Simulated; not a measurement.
Entries from a set of simulations; values are calculated unless marked as measured.

## The W2NOS MXene monolayer between two gates

The cell holds 5 atoms: 1 S, 2 W, 1 N and 1 O. Its edges and angles: a = 2.924 Å, b = 2.924 Å, c = 41.151 Å, α = 90.0°, β = 90.0°, γ = 120.0°. Vacuum lies along c.

```xyz
5
Lattice="2.9242 0.0000 0.0000 -1.4621 2.5324 0.0000 0.0000 0.0000 41.1508" Properties=species:S:1:pos:R:3
S     0.0000    1.6883   17.7000
W     1.4621    0.8441   19.3732
N     0.0000    0.0000   20.9174
W     0.0000    1.6883   22.2553
O     1.4621    0.8441   23.4508
```

```yaml
method: plane-wave DFT, PBE-D3(BJ), built-in PAW (and 1 further level or step)
program: unnamed code
settings_of_one_run: cutoff 420 eV, 54×54×1 k-mesh, Fermi-Dirac occupations, smearing width 0.02585 eV, 1 layers, stack W2NOS MXene monolayer, gates two, alike, added electrons 0, PAW set soft 2, distance from the layer to a gate 5 Å
cost: 10 runs, 18 min in all on 4 threads of Arm Neoverse V1, shared host (the runs of this entry)
notes: The program’s warnings: xc potential rough in thin density. The first relaxation ran with spin and lost its moment, and the later runs have none; other magnetic states were not tried. Spin-orbit coupling is left out, which matters for the bands of elements this heavy. The MXene’s terminations sit over the metal atoms of its far layer; the site over carbon or nitrogen, which some compounds prefer, was not run.
gap_with_uncharged_gates: none
gate_voltage_at_10x1e13_holes_per_cm2: -3.86 V
gate_voltage_at_10x1e13_electrons_per_cm2: +3.79 V
total_capacitance_near_6p5x1e13_holes_per_cm2: 4.15 µF/cm²
```

Putting 10×10¹³ holes per cm² on the layer takes -3.86 V on the gates; how far the Fermi level moves against the bands is taken for single layers without spin and with an even electron count alone. Plates 5 Å apart on both sides would give 3.54 µF/cm² in vacuum; the computed total runs from 4.1 to 4.24 µF/cm². A value over that of the plates means that the screening charge has its centre outside the outer atoms; a low density of states works the other way.

[Logs are printed without paths, hosts, clocks, repeated set-up lines and the standing remarks that a program may print on its own settings, such as how far it seeks lower states.]

[Hosts, paths, dates, database ids (printed as entryN), source tags and the programs' standing remarks are cut or masked in the printed files.]

[Maps of the electrostatic potential energy from the program leave out the sawtooth potential of an applied field or a dipole correction, so their vacuum need not be flat; planar profiles and work functions include it.]
